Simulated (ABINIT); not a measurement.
Records of electronic-structure calculations.

SrSiS3 (Pm-3m): zone-centre phonons. The structure is cubic, space group Pm-3m (No. 221). Conventional cell: a = 4.617 Å, b = 4.617 Å, c = 4.617 Å, α = 90.00°, β = 90.00°, γ = 90.00°. Nearest to Sr lie 12 S at 3.26 Å and 8 Si at 4.00 Å. Nearest to Si lie 6 S at 2.31 Å and 8 Sr at 4.00 Å. S has 2 Si at 2.31 Å and 4 Sr at 3.26 Å nearest. Farther neighbours and most contacts between anions are not listed. The calculation used DFT PBEsol, scalar-relativistic, plane waves, PseudoDojo norm-conserving pseudopotentials in ABINIT 10.8.3, with cutoff 35 Ha, 6×6×6 k-mesh, ecutsm 3 Ha, nonlocal form spherical harmonics, Gaussian occupations, smearing width 0.01 Ha, q point (0, 0, 0), tolvrs 1.00e-10 in one of its runs. The space group after relaxation is Pm-3m and the volume per atom is 19.7 Å³. The highest optical zone-centre mode (no LO-TO term) is 283.1 cm⁻¹, the lowest optical zone-centre mode is -121.0 cm⁻¹ and for “imaginary optical modes at the zone centre (no q mesh in this session)” the answer is yes. At the PBEsol level the optical modes of SrSiS3 (Pm-3m) at the zone centre run from 121i to 283 cm⁻¹, so the structure is a saddle point, with 3 modes beyond 10i cm⁻¹ there. These are harmonic frequencies at zero temperature: anharmonic shifts and linewidths and thermal expansion are left out. The structure was built from a prototype and need not be the compound's stable phase. In a metal the frequencies hang on the k mesh and the smearing, most of all near Kohn anomalies.

Measured cost of this study's runs, whether or not they are used above (ABINIT, PBEsol, SrSiS3, 5 atoms), on shared hosts:

| run | k-mesh | cutoff | hardware | runs | wall time |
| --- | --- | --- | --- | --- | --- |
| single point | 4×4×4 | 35 Ha | 4 MPI ranks of Arm Neoverse V1 | 1 | 16 s |
| relax cell and atoms | 4×4×4 | 28 Ha | 4 MPI ranks of Arm Neoverse V1 | 2 | 21 to 73 s each |
| relax cell and atoms | 6×6×6 | 35 Ha | 4 MPI ranks of Arm Neoverse V1 | 1 | 1.9 min |
| single point | 6×6×6 | 35 Ha | 4 MPI ranks of Arm Neoverse V1 | 1 | 35 s |
| zone-centre linear response | 6×6×6 | 35 Ha | 4 MPI ranks of Arm Neoverse V1 | 1 | 5.1 min |
| zone-centre analysis | 6×6×6 | 35 Ha | 1 thread of Arm Neoverse V1 | 1 | 0.52 s |

Each time is that of one step. Some steps read the files of earlier runs, which need not all be listed here.

[Hosts, paths, dates, database ids (printed as entryN), source tags and the programs' standing remarks are cut or masked in the printed files.]
